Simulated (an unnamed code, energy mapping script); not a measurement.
# LiTiO2 in the alpha-NaFeO2 structure: J from the energies of magnetic orders

Aim: the exchange couplings of LiTiO2 in the alpha-NaFeO2 structure from the energies of a few collinear orders, and the ordering temperature that they give.

Method: PBE with U = 3 eV on Ti d, ortho-atomic projectors; plane waves, U on orthogonalised atomic orbitals unless named otherwise, collinear spin, no spin–orbit coupling, in the unnamed code.

### Step 1. The structure

The structure is trigonal, space group R-3m (No. 166). Conventional cell: a = 3.020 Å, b = 3.020 Å, c = 14.381 Å, α = 90.00°, β = 90.00°, γ = 120.00°. Li has 6 O at 2.17 Å nearest. Ti has 6 O at 2.07 Å nearest. Nearest to O lie 3 Ti at 2.07 Å and 3 Li at 2.17 Å. alpha-NaFeO2 prototype, lattice guessed from radii. Farther neighbours and most contacts between anions are not listed.

This cell was built for the study (alpha-NaFeO2 prototype, lattice guessed from radii), not taken from an experiment; the compound need not form in this structure.

The cell was relaxed beforehand in the unnamed code under PBE with U = 3 eV on Ti d, ortho-atomic projectors, D3(BJ) dispersion, from parallel moments.

The U corrects the self-interaction that lets semilocal functionals spread d and f electrons too far. Its value here is typed, not computed.

### Step 2. A first run with parallel moments

One run in the crystal's own cell, under PBE with U = 2.7 eV on Ti d, ortho-atomic projectors, shows which elements keep a moment. Transition or f elements with 0.3 μB or more enter the spin model; moments induced on other atoms do not.

input.yaml reads:

```yaml
crystal:
  lattice:
    - [1.510010433, 0.87180493, 4.793605412]
    - [-1.510010433, 0.87180493, 4.793605412]
    - [0.0, -1.743609861, 4.793605412]
  atoms:
    - { symbol: Li, position: [0.0, 0.0, 0.0] }
    - { symbol: Ti, position: [0.5, 0.5, 0.5], spin: 1.0 }
    - { symbol: O, position: [0.243969388, 0.243969388, 0.243969388] }
    - { symbol: O, position: [0.756030612, 0.756030612, 0.756030612] }
magnetization:
  spin_polarized: true
kpoints:
  mp_grid: { grid: [10, 10, 10] }
hamiltonian:
  xc: pbe
  hubbard:
    sites: [{ species: Ti, l: d, u_eff: 2.7 }]
    projectors: ortho-atomic
scf:
  occupations: { method: fermi_dirac, width: 0.05 }
output:
  eigenvalues: true
```

Command:

```bash
> dft run input.yaml --threads 4 --pin off --max-ram 8192MiB --backend cpu --events-out ev --progress --plain --runs-dir out
```

Numbers of over 12 decimals in the logs are rounded to 6 here.

What it wrote:

```text
basis.fft_grid_basis auto: the FFT boxes are laid along the combinations [[1, 0, -1], [0, 1, -1], [0, 0, 1]] of the cell's own vectors, 3.020, 3.020 and 5.101 Å long. The dense box has 24×24×36 points. Along the cell's own vectors, as sized, it would have 36×36×36, 2.25 times as many. Of the 12 symmetry operations that the crystal satisfies within crystal.symmetry.tolerance (time reversal apart; of a slab, those that [...]
Engine: dft, aarch64-unknown-linux-gnu
Pseudopotentials: kind: paw
Pseudopotential: Li, paw, valence charge 3, recommended cutoff 420 eV (normal), Li.paw
Pseudopotential: Ti, paw, valence charge 12, recommended cutoff 420 eV (normal), Ti.paw
Pseudopotential: O, paw, valence charge 6, recommended cutoff 420 eV (normal), O.paw
Functional definition: PBE
  parameter kappa = 0.804
  parameter beta = 0.066725
  exchange = pbe_x(kappa = kappa, mu = beta*pi^2/3)
  correlation = pbe_c(beta = beta)
Crystal: 4 atoms, lattice volume = 37.863 Å³
Basis set: ecut = 420 eV, 719 PW (Γ), FFT grids on a1−a3, a2−a3, a3
Bands: 18, of which v1, the nominal top of the filled ones, is band 14 counted from 1 (13 counted from 0)
Symmetry: 12 space group operations
Space group: R-3m (ITA 166), of the structure as read, at distance tolerance 3.4e-5 Å
Magnetic group: BNS 166.97 (UNI 1327), of the structure as read, at distance tolerance 3.4e-5 Å
k-points: 116 of 1000
Non-local potential: Li, projectors of the file, l = 0: 3, l = 1: 2, l = 2: 1
Non-local potential: Ti, projectors of the file, l = 0: 3, l = 1: 2, l = 2: 3, l = 3: 1
Non-local potential: O, projectors of the file, l = 0: 2, l = 1: 2, l = 2: 1
PAW form: soft (Blöchl's): semilocal exchange-correlation on the pseudo side does not see the compensation charge
PAW one-centre angular grid: Li, 110 points (default); XC on 64 Gauss nodes
PAW one-centre angular grid: Ti, 590 points (default); XC on 64 Gauss nodes
PAW one-centre angular grid: O, 110 points (default); XC on 64 Gauss nodes
Initial density: superposition of atomic densities (chi_scale 0.1, normalization cell, long waves kept (reshape's long-wave potential 0.05 eV rms))
Starting moments: Σ|m| = 1 μB on 1 of 4 sites
Initial wavefunctions: pseudopotential atomic-orbital guess
Functional: x = pbe(κ = 0.804, μ = 0.219515), c = pbe(β = 0.066725)
SCF iter   1: F=—  HF=-3842.216917 eV  |F-HF|=—  |Δ(HF+E_count)|=         —  Δρ=3.38e-2 (↑2.96e-2 ↓3.38e-2)  dr2=1.41e0  dr2_m=4.14e-2  M=1.000 μB ∫|m|=1.121 μB  β_m=1.00  ethr=3.10e-3  ⟨swp⟩=4.9  Hψ=16892  notcnv=0
preconditioner: auto → Kerker (q_TF=auto, 2.579 Å⁻¹)  [metal: Δε(μ)=0.026 eV  Ē_g=10.042 eV  σ=0.050 eV  W_gap=0.13  n_scr=14 (ndim 8)  ℏωp=24.9 eV  f_vac=0.000  D(μ)=1.39/eV (n_scr^D=14)]
[...]
SCF 1 converged in 17 iterations: F = -3842.314995 eV  dr2 = 3.61e-10
[...]
Symmetry: 4 space group operations
k-points: 282 of 1000
[...]
Starting moments: Σ|m| = 1 μB on 1 of 4 sites; this step starts from the density that it was given
[...]
SCF 2 converged in 8 iterations: F = -3842.472706 eV  dr2 = 5.03e-9
[...]
spin=Collinear: Kerker preconditioning applied to the charge; magnetization (m = ρ↑ − ρ↓) channel mixes plain (no charge-response kernel on spin).
[...]
SCF 3 converged in 8 iterations: F = -3842.439985 eV  dr2 = 4.55e-10
[...]
SCF 4 converged in 2 iterations: F = -3842.472706 eV  dr2 = 9.50e-10
Symmetry: 2 space group operations
k-points: 504 of 1000
[...]
an SCF along what the orbitals of the run's state read of its open shells (or to have them read: on a GPU, or by another smearing), with 10 of the crystal's symmetry operations given up (504 k-points in place of 116), reached no lower state that the run goes on to. This is no proof of a minimum
SCF converged after 2 iterations
Stability not told: the lowest value that the SCF's own minimisation read on its close, 1.1e-1 (residual 1.4e-3), is positive but too near zero to vouch for directions that it does not look along: no lower mode is shown, and none is ruled out
Magnetization: 1.0000 μB (14.0000 up, 13.0000 down)
Absolute magnetization: 1.0238 μB (∫|ρ↑−ρ↓|, with the PAW one-centre terms)
Spin contamination: 0.0039 ħ² per cell (⟨S²⟩ above its minimum at these occupations)
Per-site moments (μB) at R_I (Å): [(-0.000401017, 0.893491), (0.695207, 0.852988), (0.014538, 0.852988), (0.014538, 0.852988)]
Free energy (F): -3842.472706 eV
Harris-Foulkes:  -3842.472706 eV  (|F-HF|=4.94e-10)
Internal energy: -3842.472702 eV  (E = F + TS)
E sigma→0 (E₀):  -3842.472704 eV
Entropy (-TS):   -0.000004 eV (-0.001 meV/atom)
Fermi energy:    11.463979 eV
--- Per-component energies (eV) ---
  E_band       = -253.419963
  E_kinetic    = 648.269154
  E_local      = -1731.433286  (includes V_loc(G=0)·N_el)
  E_nonlocal   = 69.818558
  E_hartree    = 670.605707
  E_xc         = -258.367248
  E_vxc        = -327.528733  (∫ρ·V_xc dr)
  E_hubbard    = 1.731145  (on-site DFT+U / exact-exchange correction)
  E_vhub       = 0.185113  (the Hubbard potential's part of the band-sum identity)
  E_paw        = -1384.443015  (= ΣΔE_a)
  E_vpaw       = -253.947901  (= ΣTr[D̂ρ^β])
  E_aug_tail   = 0.004894  (compensation charges beyond the density's cutoff)
  E_ewald      = -1858.658612
  E_smearing   = -0.000004  (= −TS)
  E_closure    = 0.000000  (closes the sum)
  Σ components = -3842.472706   (vs F -3842.472706, Δ=0.00e0)
--- Band table (eV; the first three rows and the last of 564) ---
  k-point 0 ↑: bands = [... 10 lower, 7.8097, 7.8513, 7.8816, 9.9543, 11.9387, 12.7684, 14.6117, 14.8446]
  k-point 1 ↑: bands = [... 10 lower, 7.3758, 7.6161, 7.9298, 10.1028, 11.9826, 12.8143, 14.5779, 14.8541]
  k-point 2 ↑: bands = [... 10 lower, 6.3457, 7.2433, 7.8103, 10.3136, 12.0956, 12.9352, 14.3528, 14.8517]
  k-point 281 ↓: bands = [... 10 lower, 6.2826, 7.7607, 7.7618, 12.6502, 13.1710, 13.8406, 15.2092, 15.2385]
Occupation matrices written to <dir>
```

The job ended after 97 s (4 threads of Arm Neoverse V2, shared host; peak memory 1.8 GiB; 6.3 min of CPU time).

Spin moment in the sphere by atom:

| atom | spin moment in the sphere (μB) |
| --- | --- |
| Li1 | 0.000 |
| Ti2 | 0.695 |
| O3 | 0.015 |
| O4 | 0.015 |

The run ends ferromagnetic; Ti carries the moments.

### Step 3. One set of occupation matrices for all orders

A corrected shell can settle in several orbital fillings. One parallel run, with an occupation width a fifth wider than the orders use, therefore is to supply the occupation matrices. All orders start from them.

Edit input.yaml of step 2 so:

```diff
@@ -17,6 +17,6 @@
   hubbard:
-    sites: [{ species: Ti, l: d, u_eff: 2.7 }]
+    sites: [{ species: Ti, l: d, u_eff: 3.0 }]
     projectors: ortho-atomic
 scf:
-  occupations: { method: fermi_dirac, width: 0.05 }
+  occupations: { method: fermi_dirac, width: 0.06 }
 output:
```

What it wrote:

```text
[...]
Crystal: 4 atoms, lattice volume = 37.863 Å³
Basis set: ecut = 420 eV, 719 PW (Γ), FFT grids on a1−a3, a2−a3, a3
Bands: 18, of which v1, the nominal top of the filled ones, is band 14 counted from 1 (13 counted from 0)
Symmetry: 12 space group operations
[...]
k-points: 116 of 1000
[...]
Starting moments: Σ|m| = 1 μB on 1 of 4 sites
[...]
SCF iter   1: F=—  HF=-3841.933518 eV  |F-HF|=—  |Δ(HF+E_count)|=         —  Δρ=3.30e-2 (↑2.89e-2 ↓3.30e-2)  dr2=1.30e0  dr2_m=4.18e-2  M=1.000 μB ∫|m|=1.130 μB  β_m=1.00  ethr=3.10e-3  ⟨swp⟩=4.8  Hψ=16861  notcnv=0
[...]
SCF iter  16: F=-3842.076636 eV  HF=-3842.076636 eV  |F-HF|=2.32e-9  |Δ(HF+E_count)|=   1.04e-7  Δρ=2.68e-6 (↑2.68e-6 ↓8.96e-7)  dr2=2.90e-9  dr2_m=6.42e-10  M=1.000 μB ∫|m|=1.081 μB  ethr=2.10e-10  ⟨swp⟩=1.0  Hψ=11974  notcnv=0
SCF 1 converged in 16 iterations: F = -3842.076636 eV  dr2 = 2.90e-9
[...]
Symmetry: 4 space group operations
k-points: 282 of 1000
[...]
SCF 2 converged in 8 iterations: F = -3842.282739 eV  dr2 = 3.73e-9
[...]
SCF 3 converged in 7 iterations: F = -3842.257037 eV  dr2 = 4.91e-9
[...]
SCF 4 converged in 2 iterations: F = -3842.282739 eV  dr2 = 4.87e-10
Symmetry: 2 space group operations
k-points: 504 of 1000
[...]
SCF converged after 2 iterations
[...]
Magnetization: 1.0000 μB (14.0000 up, 13.0000 down)
Absolute magnetization: 1.0241 μB (∫|ρ↑−ρ↓|, with the PAW one-centre terms)
[...]
Per-site moments (μB) at R_I (Å): [(-0.00044347, 0.893491), (0.699768, 0.852988), (0.013819, 0.852988), (0.013819, 0.852988)]
Free energy (F): -3842.282739 eV
[...]
Internal energy: -3842.282734 eV  (E = F + TS)
E sigma→0 (E₀):  -3842.282737 eV
Entropy (-TS):   -0.000004 eV (-0.001 meV/atom)
Fermi energy:    11.439678 eV
[...]
--- Band table (eV; the first three rows and the last of 564) ---
  k-point 0 ↑: bands = [... 10 lower, 7.8289, 7.8715, 7.9034, 9.7902, 12.0342, 12.8523, 14.6211, 14.8886]
  k-point 1 ↑: bands = [... 10 lower, 7.3962, 7.6265, 7.9521, 9.9467, 12.0749, 12.8995, 14.6187, 14.8979]
  k-point 2 ↑: bands = [... 10 lower, 6.3683, 7.2441, 7.8326, 10.1672, 12.1783, 13.0219, 14.3954, 14.8971]
  k-point 281 ↓: bands = [... 10 lower, 6.3001, 7.7793, 7.7812, 12.7332, 13.2423, 13.9515, 15.2603, 15.2870]
Occupation matrices written to <dir>
```

It took 95 s on 4 threads; peak memory 1.8 GiB.

Read from the output:

| Item | Value |
| --- | --- |
| final state | ferromagnetic |
| electrons in the corrected shells | 2.413 e |
| largest moment | 0.7 μB |

### Step 4. Run 1 (parallel; cell A, 8 atoms)

Each cell gets its own parallel run on the same mesh, so that most of the mesh error cancels in the differences.

input.yaml reads:

```yaml
crystal:
  lattice:
    - [1.510010433, -2.615414791, 0.0]
    - [1.510010433, 0.87180493, 4.793605412]
    - [-4.530031299, -2.615414791, 0.0]
  atoms:
    - { symbol: Li, position: [0.5, 0.0, 0.5] }
    - { symbol: Li, position: [0.0, 0.0, 0.0] }
    - { symbol: Ti, position: [0.5, 0.5, 0.0], spin: 1.0 }
    - { symbol: Ti, position: [0.0, 0.5, 0.5], spin: 1.0 }
    - { symbol: O, position: [0.5, 0.731908164, 0.743969388] }
    - { symbol: O, position: [0.0, 0.731908164, 0.243969388] }
    - { symbol: O, position: [0.5, 0.268091836, 0.256030612] }
    - { symbol: O, position: [0.0, 0.268091836, 0.756030612] }
magnetization:
  spin_polarized: true
kpoints:
  mp_grid: { grid: [9, 6, 5] }
hamiltonian:
  xc: pbe
  hubbard:
    sites:
      - { species: Ti, l: d, u_eff: 3.0 }
      - { site: 2, l: d, u_eff: 3.0, starting_ns: [{ spin: up, occupation_matrix: ti2_major }, { spin: down, occupation_matrix: ti2_minor }] }
      - { site: 3, l: d, u_eff: 3.0, starting_ns: [{ spin: up, occupation_matrix: ti2_major }, { spin: down, occupation_matrix: ti2_minor }] }
    projectors: ortho-atomic
    occupation_matrices:
      ti2_major:
        matrix:
          - [0.247, 0.157, -0.09, -0.104, 0.18]
          - [0.157, 0.417, -0.119, -0.149, 0.209]
          - [-0.09, -0.119, 0.28, 0.037, -0.149]
          - [-0.104, -0.149, 0.037, 0.263, -0.185]
          - [0.18, 0.209, -0.149, -0.185, 0.477]
      ti2_minor:
        matrix:
          - [0.096, 0.0, 0.0, 0.004, -0.007]
          - [0.0, 0.167, 0.005, 0.004, -0.061]
          - [0.0, 0.005, 0.173, -0.057, 0.004]
          - [0.004, 0.004, -0.057, 0.147, 0.001]
          - [-0.007, -0.061, 0.004, 0.001, 0.146]
scf:
  occupations: { method: fermi_dirac, width: 0.05 }
output:
  eigenvalues: true
  write_density: true
  write_potential: true
  elf: true
  volumetric_format: npy
```

What it wrote:

```text
Warning: crystal.symmetry: narrowed to the stabiliser of the occupation matrices — unitary ops 8 → 4; lowered by the specified shells (site 2, l: d), (site 3, l: d); largest admitted image defect 2.2e-16, smallest excluded 3.2e-1 — at a splitting's scale: the group the occupation matrices' own texture admits
[...]
Crystal: 8 atoms, lattice volume = 75.726 Å³
Basis set: ecut = 420 eV, 1465 PW (Γ)
Bands: 36, of which v1, the nominal top of the filled ones, is band 27 counted from 1 (26 counted from 0)
Symmetry: 4 space group operations
k-points: 136 of 270
[...]
Starting moments: Σ|m| = 2 μB on 2 of 8 sites
[...]
SCF iter   1: F=—  HF=-7684.565564 eV  |F-HF|=—  |Δ(HF+E_count)|=         —  Δρ=5.09e-2 (↑5.09e-2 ↓3.45e-2)  dr2=3.30e0  dr2_m=3.85e-1  M=2.000 μB ∫|m|=2.068 μB  β_m=1.00  ethr=3.10e-3  ⟨swp⟩=6.4  Hψ=39150  notcnv=0
[...]
spin=Collinear: Resta preconditioning applied to the charge; magnetization (m = ρ↑ − ρ↓) channel mixes plain (no charge-response kernel on spin).
SCF iter   2: F=—  HF=-7684.500960 eV  |F-HF|=—  |Δ(HF+E_count)|=   6.46e-2  Δρ=2.66e-2 (↑2.66e-2 ↓2.07e-2)  dr2=1.24e0  dr2_m=2.10e-2  M=2.000 μB ∫|m|=2.065 μB  β_m=1.00  ethr=3.10e-3  ⟨swp⟩=2.1  Hψ=17319  notcnv=0  defer=694
[...]
SCF iter  15: F=-7684.565261 eV  HF=-7684.565261 eV  |F-HF|=1.67e-9  |Δ(HF+E_count)|=   1.16e-6  Δρ=1.60e-6 (↑1.60e-6 ↓9.11e-7)  dr2=4.37e-9  dr2_m=4.01e-10  M=2.000 μB ∫|m|=2.052 μB  ethr=1.20e-10  ⟨swp⟩=4.0  Hψ=32649  notcnv=0
SCF 1 converged in 15 iterations: F = -7684.565261 eV  dr2 = 4.37e-9
[...]
SCF converged after 15 iterations
Magnetization: 2.0000 μB (28.0000 up, 26.0000 down)
Absolute magnetization: 2.0486 μB (∫|ρ↑−ρ↓|, with the PAW one-centre terms)
[...]
Per-site moments (μB) at R_I (Å): [(-0.000443729, 0.893491), (-0.000443729, 0.893491), (0.699768, 0.852988), (0.699768, 0.852988), (0.013817, 0.852988), (0.013817, 0.852988), (0.013817, 0.852988), (0.013817, 0.852988)]
Free energy (F): -7684.565261 eV
[...]
Internal energy: -7684.565260 eV  (E = F + TS)
E sigma→0 (E₀):  -7684.565260 eV
Entropy (-TS):   -0.000001 eV (-0.000 meV/atom)
Fermi energy:    11.442238 eV
[...]
--- Specified on-site occupations, and those of the state reported ---
  electrons in the specified blocks: 4.8260 specified, 4.8269 found
  site 2 (l=d) ↑: largest change of an orbital's occupation 0.0012; electrons 1.6840 specified, 1.6842 found; spectral distance 0.0012
[...]
site 3 (l=d) ↓: largest change of an orbital's occupation 0.0009; electrons 0.7290 specified, 0.7292 found; spectral distance 0.0010
[...]
--- Band table (eV; the first three rows and the last of 272) ---
  k-point 0 ↑: bands = [... 23 lower, 7.8289, 7.8715, 7.9034, 9.7902, 9.8550, 12.0342, 12.3909, 12.8523, ... 5 higher]
  k-point 1 ↑: bands = [... 23 lower, 7.3431, 7.6565, 7.9505, 9.9497, 9.9862, 12.0717, 12.3563, 12.8808, ... 5 higher]
  k-point 2 ↑: bands = [... 23 lower, 7.3039, 7.5737, 7.8929, 10.1560, 10.1634, 12.1489, 12.2651, 12.9488, ... 5 higher]
  k-point 135 ↓: bands = [... 23 lower, 6.6854, 6.7774, 7.1486, 12.7422, 12.8839, 13.7037, 13.7917, 14.7248, ... 5 higher]
Occupation matrices written to <dir>
```

Wall time 18 s (4 threads); peak memory 0.89 GiB.

Spin moment in the sphere by atom:

| atom | spin moment in the sphere (μB) |
| --- | --- |
| Li1 | 0.000 |
| Li2 | 0.000 |
| Ti3 | 0.700 |
| Ti4 | 0.700 |
| O5 | 0.014 |
| O6 | 0.014 |
| O7 | 0.014 |
| O8 | 0.014 |

The run ends ferromagnetic.

Spin density in the bc plane at fractional x = 0.000, with atoms of Li and Ti and O within 0.2 Å of it.

Ten even steps from '_' (-0.01 e/Å³) to '@' (0.71 e/Å³), each cell a mean:
```
____________________________
____________________________
____________________________
____________________________
________________....________
____________..====::________
__________..**@@==..________
__________--****..__________
________..::::______________
____________________________
____________________________
____________________________
____________________________
____________________________
```
Columns run along b (5.1 Å), rows up along c (5.2 Å). Atoms in or near the plane, at fractional coordinates: Li at (0.00, 0.00), Ti at (0.50, 0.50), O at (0.73, 0.24), O at (0.27, 0.76).

ELF in the bc plane at fractional x = 0.000, with atoms of Li and Ti and O within 0.2 Å of it. It is the smooth field of the valence electrons, not physical close to the nuclei.

Values in units of 1e-1, 14 rows by 14 columns, each cell a mean:
```
8.7 2.3 1.6 4.8 6.1 5.6 3.4 1.3 1.0 0.9 0.6 0.2 2.1 9.1
1.1 1.8 6.2 7.9 7.9 7.9 6.2 2.5 0.9 0.6 0.5 0.3 0.4 2.0
1.2 5.8 8.1 6.6 5.4 7.6 6.9 2.5 0.7 0.6 0.7 0.6 0.3 0.2
2.9 7.4 8.1 5.2 5.3 7.7 4.9 0.9 0.6 0.6 0.7 0.7 0.4 0.4
3.4 7.3 8.2 7.8 7.7 5.3 2.0 3.1 4.0 2.3 0.7 0.5 0.4 0.5
2.1 5.8 7.4 7.2 4.6 2.5 4.9 4.9 6.4 4.3 0.7 0.4 0.4 0.4
0.7 2.4 3.8 2.8 1.3 4.4 3.6 1.0 5.1 3.4 0.8 1.7 1.7 0.7
0.6 0.6 0.8 0.5 1.7 5.9 4.1 3.4 4.9 2.1 3.8 6.0 5.5 2.7
1.2 0.3 0.4 0.5 1.6 5.2 5.7 4.3 2.5 5.0 7.7 8.1 7.8 5.4
1.3 0.3 0.5 0.7 0.8 1.4 1.4 1.4 5.2 7.6 6.3 7.3 8.2 6.1
0.6 0.3 0.5 0.7 0.7 0.5 0.7 3.9 7.6 6.4 3.9 7.0 8.0 4.9
0.4 0.3 0.3 0.5 0.6 0.6 1.4 4.8 7.7 7.5 7.3 8.0 6.4 1.7
6.6 3.9 0.3 0.3 0.5 0.7 1.2 3.2 6.2 7.5 7.3 5.8 1.9 2.0
9.8 6.6 0.5 0.8 1.6 1.7 1.2 1.3 2.6 3.7 3.2 1.3 1.2 8.6
```
Columns run along b (5.1 Å), rows up along c (5.2 Å). Atoms in or near the plane, at fractional coordinates: Li at (0.00, 0.00), Ti at (0.50, 0.50), O at (0.73, 0.24), O at (0.27, 0.76).

(Continued in part 2 of 3.)

[Logs and program files are shortened in this print: banners, set-up blocks, solver, clock and traceback lines can be left out without a mark of their own.]

[Logs are printed without paths, hosts, clocks, repeated set-up lines and the standing remarks that a program may print on its own settings, such as how far it seeks lower states.]

[Hosts, paths, dates, database ids (printed as entryN), source tags and the programs' standing remarks are cut or masked in the printed files.]

[Where a cell is said to come from a database of computed structures, the database is the Materials Project.]
